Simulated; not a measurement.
# One crystal, many levels of theory: GeH/GeH (chair bilayer)

Wanted: a ladder of band gaps for GeH/GeH (chair bilayer), cheapest first.

Program: an electronic-structure code. Level of theory: density functionals, hybrids and G0W0, plane waves, PAW. Results are calculated unless marked as measured.

**1. Set-up**

The cell holds 8 atoms: 4 Ge and 4 H. Cell: a = 4.003 Å, b = 4.003 Å, c = 39.800 Å, α = 90.0°, β = 90.0°, γ = 120.0°. Regions: layer 1 (GeH), 4 atoms (2 Ge and 2 H); layer 2 (GeH), 4 atoms (2 Ge and 2 H). Vacuum lies along c.

The structure was relaxed with PBEsol-D3(BJ). The runs that relaxed it are not among those shown. The Coulomb interaction is cut off across the vacuum.

**2. PBEsol on the 6×6×1 mesh**

Levels along a band path, at the cheap level, show where the edges lie and whether the meshes to come will hold them.

This step: DFT, PBEsol, plane waves, PAW; PAW set soft_1.

File input.yaml:

```yaml
crystal:
  lattice:
    - [4.0028251011, 0.0, 0.0]
    - [-2.0014125505, 3.4665482244, 0.0]
    - [0.0, 0.0, 39.8]
  atoms:
    - { symbol: Ge, position: [0.3333333333, 0.6666666667, 0.4530991326] }
    - { symbol: Ge, position: [0.6666666667, 0.3333333333, 0.434800514] }
    - { symbol: H, position: [0.3333333333, 0.6666666667, 0.4918624217] }
    - { symbol: H, position: [0.6666666667, 0.3333333333, 0.3959434081] }
    - { symbol: Ge, position: [0.3333333333, 0.6666666667, 0.5651946197] }
    - { symbol: Ge, position: [0.0, 0.0, 0.5468925416] }
    - { symbol: H, position: [0.3333333333, 0.6666666667, 0.6040565919] }
    - { symbol: H, position: [0.0, 0.0, 0.5080985572] }
  periodic: [true, true, false]
kpoints:
  mp_grid: { grid: [6, 6, 1] }
  band_path:
    path:
      - [0, 0, 0]
      - [0.5, 0, 0]
      - [0.3333333333333, 0.3333333333333, 0]
      - [0, 0, 0]
    npoints: 10
hamiltonian:
  xc: pbesol
  pseudopotentials: { kind: paw, paw: { folder: soft_1 }, xc_functional: pbe }
scf:
  occupations: { method: fermi_dirac, width: 0.02 }
  n_extra_bands: 6
output:
  eigenvalues: true
  write_density: true
  write_potential: true
  elf: true
  volumetric_format: npy
```

The run is started by

```bash
dft run input.yaml --threads 4 --pin off --max-ram 17510MiB --backend cpu --events-out ev --progress --plain --runs-dir out
```

Numbers of over 12 decimals in the logs are rounded to 6 here.

The log of the run:

```text
scf.n_extra_bands = 6 over 30 filled bands (N_el = 60.0): the run solves 36 bands
Engine: dft, aarch64-unknown-linux-gnu
Pseudopotentials: kind: paw
Pseudopotential: Ge, paw, valence charge 14, recommended cutoff 420 eV (normal), soft_1/Ge.paw
Pseudopotential: H, paw, valence charge 1, recommended cutoff 420 eV (normal), soft_1/H.paw
Functional definition: PBEsol
  exchange = pbesol_x
  correlation = pbesol_c
Crystal: 8 atoms, lattice volume = 552.264 Å³
Basis set: ecut = 420 eV, 10897 PW (Γ)
Bands: 36, of which v1, the nominal top of the filled ones, is band 30 counted from 1 (29 counted from 0)
Symmetry: 6 space group operations
Space group: P3m1 (ITA 156), of the structure as read, at distance tolerance 8.2e-5 Å
k-points: 7 of 36 (time reversal used)
Non-local potential: Ge, projectors of the file, l = 0: 2, l = 1: 2, l = 2: 3, l = 3: 1
Non-local potential: H, projectors of the file, l = 0: 2, l = 1: 1
PAW form: soft (Blöchl's): semilocal exchange-correlation on the pseudo side does not see the compensation charge
PAW frozen core: Ge, regenerated for the run's functional, and the local potential with it (the file was generated under x = pbe(κ = 0.804, μ = 0.219515), c = pbe(β = 0.066725))
PAW one-centre angular grid: Ge, 590 points (default); XC on 64 Gauss nodes
PAW one-centre angular grid: H, 110 points (default); XC on 64 Gauss nodes
Initial density: superposition of atomic densities (neutral atoms: chi_scale 0, normalization atom)
Initial wavefunctions: pseudopotential atomic-orbital guess
Functional: x = pbesol(κ = 0.804, μ = 0.123457), c = pbesol(β = 0.046)
SCF iter   1: F=—  HF=-17076.490907 eV  |F-HF|=—  |Δ(HF+E_count)|=         —  Δρ=2.64e-2  dr2=3.20e0  ethr=3.10e-3  ⟨swp⟩=10.7  Hψ=1330  notcnv=0
preconditioner: auto → Resta (q_TF=auto, 1.885 Å⁻¹)  ε∞=1.3  [insulator: Δε(μ)=1.165 eV  Ē_g=21.539 eV  σ=0.020 eV  W_gap=1.00  n_scr=64 (ndim 8)  ℏωp=12.2 eV  f_vac=0.737  D(μ)=0.00/eV (n_scr^D=0)  ε∞_Penn≈1.3  vacuum switching on, ρ_ref=3.4e-2 e/Å³]
SCF iter   2: F=—  HF=-17075.715987 eV  |F-HF|=—  |Δ(HF+E_count)|=   7.75e-1  Δρ=1.11e-2  dr2=5.91e-1  ethr=3.10e-3  ⟨swp⟩=3.3  Hψ=411  notcnv=0  defer=10
SCF iter   3: F=—  HF=-17075.652562 eV  |F-HF|=—  |Δ(HF+E_count)|=   6.34e-2  Δρ=3.44e-3  dr2=4.19e-1  ethr=9.84e-4  ⟨swp⟩=4.0  Hψ=429  notcnv=0  defer=10
SCF iter   4: F=—  HF=-17075.572566 eV  |F-HF|=—  |Δ(HF+E_count)|=   8.00e-2  Δρ=1.10e-3  dr2=5.62e-3  ethr=6.99e-4  ⟨swp⟩=4.3  Hψ=402  notcnv=0  defer=10
SCF iter   5: F=—  HF=-17075.572362 eV  |F-HF|=—  |Δ(HF+E_count)|=   2.04e-4  Δρ=3.50e-4  dr2=5.91e-4  ethr=9.36e-6  ⟨swp⟩=3.3  Hψ=435  notcnv=0  defer=10
SCF iter   6: F=—  HF=-17075.572616 eV  |F-HF|=—  |Δ(HF+E_count)|=   2.53e-4  Δρ=1.67e-4  dr2=1.09e-3  ethr=9.85e-7  ⟨swp⟩=3.3  Hψ=503  notcnv=0  defer=10
SCF iter   7: F=—  HF=-17075.572450 eV  |F-HF|=—  |Δ(HF+E_count)|=   1.65e-4  Δρ=4.43e-5  dr2=8.50e-6  ethr=9.85e-7  ⟨swp⟩=2.6  Hψ=328  notcnv=0  defer=10
SCF iter   8: F=—  HF=-17075.572467 eV  |F-HF|=—  |Δ(HF+E_count)|=   1.69e-5  Δρ=1.19e-5  dr2=8.15e-7  ethr=1.42e-8  ⟨swp⟩=3.7  Hψ=564  notcnv=0  defer=10
SCF iter   9: F=-17075.572467 eV  HF=-17075.572467 eV  |F-HF|=5.17e-8  |Δ(HF+E_count)|=   2.33e-7  Δρ=3.94e-6  dr2=6.70e-8  ethr=1.67e-10  ⟨swp⟩=15.4  Hψ=1224  notcnv=0
SCF 1 converged in 9 iterations: F = -17075.572467 eV  dr2 = 6.70e-8
[...]
NSCF: frozen V_eff on 31 k-points
WARN: The output density's exchange-correlation potential varies sharply where the density is thin. Do not read a vacuum level from v_tot or v_xc, or from such a field of the output density. On a cell that repeats whose density bears no net charge and no dipole along the vacuum's axis use v_es (v_loc + v_h of the components); under efield.dipole_correction with no amplitude use v_es + v_field, which holds any externa [...]
SCF converged after 9 iterations
Free energy (F): -17075.572467 eV
Harris-Foulkes:  -17075.572467 eV  (|F-HF|=5.17e-8)
Internal energy: -17075.572467 eV  (E = F + TS)
E sigma→0 (E₀):  -17075.572467 eV
Fermi energy:    -4.281980 eV
--- Per-component energies (eV) ---
  E_band       = -1346.373528
  E_kinetic    = 423.041933
  E_local      = -180285.048740  (includes V_loc(G=0)·N_el)
  E_nonlocal   = 884.015972
  E_hartree    = 89556.326587
  E_xc         = -317.328605
  E_vxc        = -303.588343  (∫ρ·V_xc dr)
  E_paw        = -7896.195708  (= ΣΔE_a)
  E_vpaw       = -1177.448541  (= ΣTr[D̂ρ^β])
  E_aug_tail   = -0.003552  (compensation charges beyond the density's cutoff)
  E_ewald      = 80555.947895
  E_core_change = 3.671751  (= ΣΔE_core)
  E_smearing   = -0.000000  (= −TS)
  E_closure    = 0.000000  (closes the sum)
  Σ components = -17075.572467   (vs F -17075.572467, Δ=0.00e0)
--- Band table (eV; the first three rows and the last of 7) ---
  k-point 0: bands = [... 26 lower, -4.9259, -4.9259, -4.8311, -4.8311, -3.7469, -3.4376, -1.1183 (-1.1183°), -0.7862, ... 2 higher]
  k-point 1: bands = [... 26 lower, -6.9296, -6.3414, -5.4858, -5.3625, -2.4288, -2.3149, -1.1510 (-1.1510°), -0.5977 (-0.5978°), ... 2 higher]
  k-point 2: bands = [... 26 lower, -7.5319, -7.1765, -6.2418, -6.1040, -2.9395, -2.6320, -1.2350, -0.3353 (-0.3353°), ... 2 higher]
  k-point 6: bands = [... 26 lower, -8.3435, -7.8988, -7.7495, -7.5160, -1.2685, -1.0952, -0.8999, 0.2969, ... 2 higher]
  ° read free of the cell's end (the report's vacuum.weakly_bound_levels)
```

Wall time 12 s (4 threads of Arm Neoverse V1, shared host); peak memory 0.98 GiB; 45 s of CPU time.

Numbers from this step:

- filled bands: 30
- gap: 1.084 eV
- valence top at: Γ
- conduction bottom at: Γ
- least direct gap: 1.084 eV
- cell height: 39.8 Å
- thickness between outer atoms: 8.283 Å
- ionisation potential (top face): 4.800 eV
- electron affinity (top face): 3.716 eV

The gap is direct, at Γ.

**3. PBEsol+SOC on the 6×6×1 mesh**

Spin-orbit coupling can split or shift the edges; a non-collinear run measures by how much.

This step: DFT, PBEsol with spin-orbit coupling, plane waves, PAW; PAW set soft_1.

input.yaml, the sections that differ from step 2:

```yaml
kpoints:
  mp_grid: { grid: [6, 6, 1] }
  band_path:
    path: [[0.0, 0.0, 0.0], [0.5, 0.0, 0.0], [0.3333333333, 0.3333333333, 0.0]]
    npoints: 1
hamiltonian:
  xc: pbesol
  pseudopotentials: { kind: paw_fr, paw: { folder: soft_1 }, xc_functional: pbe }
scf:
  occupations: { method: fermi_dirac, width: 0.02 }
  n_extra_bands: 12
magnetization:
  noncollinear: true
  spin_orbit: true
# crystal, output: as in step 2
```

The log of the run:

```text
[...]
non-collinear run that drives no moment, with spin-orbit: no starting moment large enough to seed its density (crystal.atoms[].spin), no starting occupations that ask for one, no magnetisation constraint and no magnetic field, so the semilocal B_xc is pinned to zero
Crystal: 8 atoms, lattice volume = 552.264 Å³
Basis set: ecut = 420 eV, 10897 PW (Γ)
Bands: 72, of which v1, the nominal top of the filled ones, is band 60 counted from 1 (59 counted from 0)
Symmetry: 6 space group operations + 6 with time reversal
[...]
k-points: 7 of 36 (time reversal used)
Projection manifold: j_resolved (fully-relativistic pseudo-atomic orbitals)
[...]
SCF iter   1: F=—  HF=-17076.870030 eV  |F-HF|=—  |Δ(HF+E_count)|=         —  Δρ=2.64e-2  dr2=3.20e0  dr2_m=0.00e0 (ungated)  ethr=3.10e-3  |M|=0.00e0 ∫|m|=0.00e0 μB  |m|>n=0.0e0 m-floor=0.0e0 τ_xc=0.0e0  β_m=0.30  ⟨swp⟩=10.3  Hψ=2767  notcnv=0
[...]
site 4: m = (+0.0000, +0.0000, +0.0000) μB, |m| = 0.0000 μB  (R = 0.64 Å)
  site 5: m = (+0.0000, +0.0000, +0.0000) μB, |m| = 0.0000 μB  (R = 0.64 Å)
  site 6: m = (+0.0000, +0.0000, +0.0000) μB, |m| = 0.0000 μB  (R = 0.64 Å)
  site 7: m = (+0.0000, +0.0000, +0.0000) μB, |m| = 0.0000 μB  (R = 0.64 Å)
Free energy (F): -17075.949092 eV
[...]
Internal energy: -17075.949092 eV  (E = F + TS)
E sigma→0 (E₀):  -17075.949092 eV
Fermi energy:    -4.239226 eV
[...]
--- Band table (eV; the first three rows and the last of 7) ---
  k-point 0: bands = [... 56 lower, -4.8292, -4.8292, -4.7335, -4.7335, -3.7452, -3.7452, -3.4372, -3.4372, ... 8 higher]
  k-point 1: bands = [... 56 lower, -5.4834, -5.4831, -5.3604, -5.3595, -2.4309, -2.4282, -2.3145, -2.3141, ... 8 higher]
  k-point 2: bands = [... 56 lower, -6.2406, -6.2395, -6.1025, -6.1014, -2.9398, -2.9371, -2.6319, -2.6300, ... 8 higher]
  k-point 6: bands = [... 56 lower, -7.7561, -7.7372, -7.5145, -7.5136, -1.2734, -1.2617, -1.0966, -1.0928, ... 8 higher]
  ° read free of the cell's end (the report's vacuum.weakly_bound_levels)
[key lines of the parts left out:]
SCF converged after 10 iterations
Magnetization: |M| = 0.0000 μB,  M = (+0.0000, +0.0000, +0.0000) μB
```

Run time: 46 s. Hardware: 4 threads; peak memory 2.9 GiB.

This step gave:

```yaml
gap: 0.9883 eV
valence_top_at: Γ
conduction_bottom_at: Γ
least_direct_gap: 0.9883 eV
cell_height: 39.8 Å
thickness_between_outer_atoms: 8.283 Å
ionisation_potential_top_face: 4.703 eV
electron_affinity_top_face: 3.715 eV
```

The gap stands −0.10 eV against PBEsol.

**4. HSE06 on the 3×3×1 mesh**

HSE06 mixes in a quarter of exact exchange at short range. Exchange couples all pairs of k points, which makes a full band path dear, so levels are read on the mesh and at chosen points.

This step: DFT, HSE06, plane waves, PAW; PAW set soft_1.

Edit input.yaml of step 3 so:

```diff
@@ -16,3 +16,3 @@
 kpoints:
-  mp_grid: { grid: [6, 6, 1] }
+  mp_grid: { grid: [3, 3, 1] }
   band_path:
@@ -21,10 +21,7 @@
 hamiltonian:
-  xc: pbesol
-  pseudopotentials: { kind: paw_fr, paw: { folder: soft_1 }, xc_functional: pbe }
+  xc: hse06
+  pseudopotentials: { kind: paw, paw: { folder: soft_1 } }
 scf:
-  occupations: { method: fermi_dirac, width: 0.02 }
-  n_extra_bands: 12
-magnetization:
-  noncollinear: true
-  spin_orbit: true
+  occupations: { method: fixed }
+  n_extra_bands: 6
 output:
```

The log of the run:

```text
[...]
davidson cushion auto → on  (no smearing: the cushion is to keep the highest requested band from converging to the state above it; pin scf.eigensolver.cushion to override)
Crystal: 8 atoms, lattice volume = 552.264 Å³
Basis set: ecut = 420 eV, 10897 PW (Γ)
Bands: 36, of which v1, the nominal top of the filled ones, is band 30 counted from 1 (29 counted from 0)
[... 1 set-up line as in the run before ...]
[...]
k-points: 3 of 9 (time reversal used)
[...]
Internal energy: -17245.553014 eV  (E = F + TS)
E sigma→0 (E₀):  -17245.553014 eV
Fermi energy:    -5.239347 eV
[...]
--- Band table (eV) ---
  k-point 0: bands = [... 26 lower, -5.3293, -5.3293, -5.2393, -5.2393, -3.2020, -2.9645, -0.8355, -0.4932, ... 2 higher]
  k-point 1: bands = [... 26 lower, -8.3003, -7.8927, -6.7297, -6.5921, -2.4706, -2.1786, -0.7529, 0.0795, ... 2 higher]
  k-point 2: bands = [... 26 lower, -8.9336, -8.6691, -8.4117, -8.2591, -0.7866, -0.5793, -0.3634, 0.8291, ... 2 higher]
  the weakly bound empty levels are not read free of the cell's end (exact_exchange)
[key lines of the parts left out:]
Free energy (F): -17245.553014 eV
```

It took 76 s on 4 threads; peak memory 1.3 GiB; 4.8 min of CPU time.

Numbers from this step:

```yaml
gap: 2.037 eV
valence_top_at: Γ
conduction_bottom_at: Γ
least_direct_gap: 2.037 eV
ionisation_potential_top_face: 5.216 eV
electron_affinity_top_face: 3.178 eV
```

The gap stands +0.95 eV against PBEsol.

**5. G0W0@PBEsol, 6×6×1 mesh, 511 empty bands, screening to 55 eV, PAW set soft_1 files**

G0W0 replaces the xc potential by the self-energy, built once from these orbitals. Only a window of levels is corrected, while the sums run over the empty bands that the input names. This step takes PAW set soft_1 files.

This step: G0W0 on PBEsol, plane waves, PAW; PAW set soft_1.

Edit input.yaml of step 4 so:

```diff
@@ -16,17 +16,14 @@
 kpoints:
-  mp_grid: { grid: [3, 3, 1] }
-  band_path:
-    path: [[0.0, 0.0, 0.0], [0.5, 0.0, 0.0], [0.3333333333, 0.3333333333, 0.0]]
-    npoints: 1
+  mp_grid: { grid: [6, 6, 1] }
 hamiltonian:
-  xc: hse06
-  pseudopotentials: { kind: paw, paw: { folder: soft_1 } }
+  xc: pbesol
+  pseudopotentials: { kind: paw, paw: { folder: soft_1 }, xc_functional: pbe }
 scf:
   occupations: { method: fixed }
-  n_extra_bands: 6
-output:
-  eigenvalues: true
-  write_density: true
-  write_potential: true
-  elf: true
-  volumetric_format: npy
+  convergence: { dr2_threshold: 1.0e-10 }
+gw:
+  n_empty_bands: 511
+  ecut_chi: 55.0
+  qp_bands: [v2, c2]
+  qp_kpoints: band_edges
+  screening: { model: contour_deformation }
```

The log of the run:

```text
[...]
Crystal: 8 atoms, lattice volume = 552.264 Å³
Basis set: ecut = 420 eV, 10897 PW (Γ)
Bands: 38, of which v1, the nominal top of the filled ones, is band 30 counted from 1 (29 counted from 0)
[... 1 set-up line as in the run before ...]
[...]
k-points: 7 of 36 (time reversal used)
[...]
1    32     -2.3149    -8.7086    -3.4423   -12.7151  0.7206    -1.7239    -1.7507  root
[...]
3    29     -6.5337   -15.1191     1.6785   -13.0763  0.7014    -6.9080    -6.8980  root
     3    30     -6.3930   -15.2246     1.6419   -13.2282  0.7035    -6.7564    -6.7476  root
     3    31     -3.0916    -8.1974    -3.3694   -12.0797  0.7267    -2.5591    -2.5787  root
     3    32     -2.8704    -7.8603    -3.4025   -11.7275  0.7247    -2.3891    -2.4057  root
[key lines of the parts left out:]
SCF converged after 12 iterations
Free energy (F): -17075.572467 eV
Fermi energy:    -4.831066 eV
```

Wall time 9.6 min (4 threads); peak memory 7.1 GiB.

Numbers from this step:

```yaml
bands_summed: 541
plane_waves_in_the_screening_matrix: 559
g0w0_gap_on_the_mesh: 2.059 eV
k_of_the_valence_top: 0, 0, 0
k_of_the_conduction_bottom: 0, 0, 0
starting_gap_on_the_mesh: 1.084 eV
least_direct_g0w0_gap_on_the_computed_points: 2.059 eV
```

The gap on the mesh goes from 1.08 eV to 2.06 eV, a correction of +0.97 eV. Between the two edge states, bare exchange in place of the xc potential would open the gap by 5.14 eV, and correlation takes back 4.16 eV.

**6. All levels together**

Times are wall times on 4 threads of Arm Neoverse V1, shared host, good to a factor of about two. G0W0 rows are gaps on the mesh, lowered by the amount that the mesh misses the start's edges, a rough step that assumes the same correction there, and left as they are where G0W0 moved an edge. Each GW time includes its own self-consistent start, and the row with a band path holds that path's cost.

```csv
level,mesh,"empty bands, cutoff",gap (eV),least direct gap (eV),time
PBEsol,6×6×1,-,1.08,1.08,12 s
PBEsol+SOC,6×6×1,-,0.99,0.99,46 s
HSE06,3×3×1,-,2.04,2.04,76 s
G0W0@PBEsol,6×6×1,"511, 55 eV",2.06,-,9.6 min
```

**7. What came out**

| Property | Result |
| --- | --- |
| PBEsol | 1.08 eV |
| PBEsol+SOC | 0.99 eV |
| HSE06 | 2.04 eV |
| G0W0@PBEsol | 2.06 eV (541 bands) |
| how G0W0 is read | gap on the mesh, lowered by the amount that the mesh misses the start's edges, a rough step that assumes the same correction there |
| known limits | not at the basis limit; coarse mesh for a sheet; no spin-orbit coupling |

In words: The lowest rung within 0.25 eV of G0W0@PBEsol is HSE06 (2.04 eV). Of the functionals, HSE06 lies nearest G0W0@PBEsol (−0.02 eV), at 0.13 times its time. Spin-orbit coupling changes the PBEsol gap by −0.10 eV; only rows marked SOC hold it. Bands and cutoff are finite, so the gap is not at the basis limit. The miss can reach some tenths of an eV and take either sign; the mesh is an error of its own. The mesh in the plane is coarse for a sheet; gap and any exciton binding can still move on denser ones.

[Paths, hosts, dates, memory and timing lines, banners, echoed tables and standing remarks are left out of the program output.]

[Logs are printed without paths, hosts, clocks, repeated set-up lines and the standing remarks that a program may print on its own settings, such as how far it seeks lower states.]

[Runs of the session that timed out or met a known fault of the program may be left out.]

[Cells called generated may have been cut or substituted from an entry of the Crystallography Open Database or the Materials Project.]

[Hosts, paths, dates, database ids (printed as entryN), source tags and the programs' standing remarks are cut or masked in the printed files.]
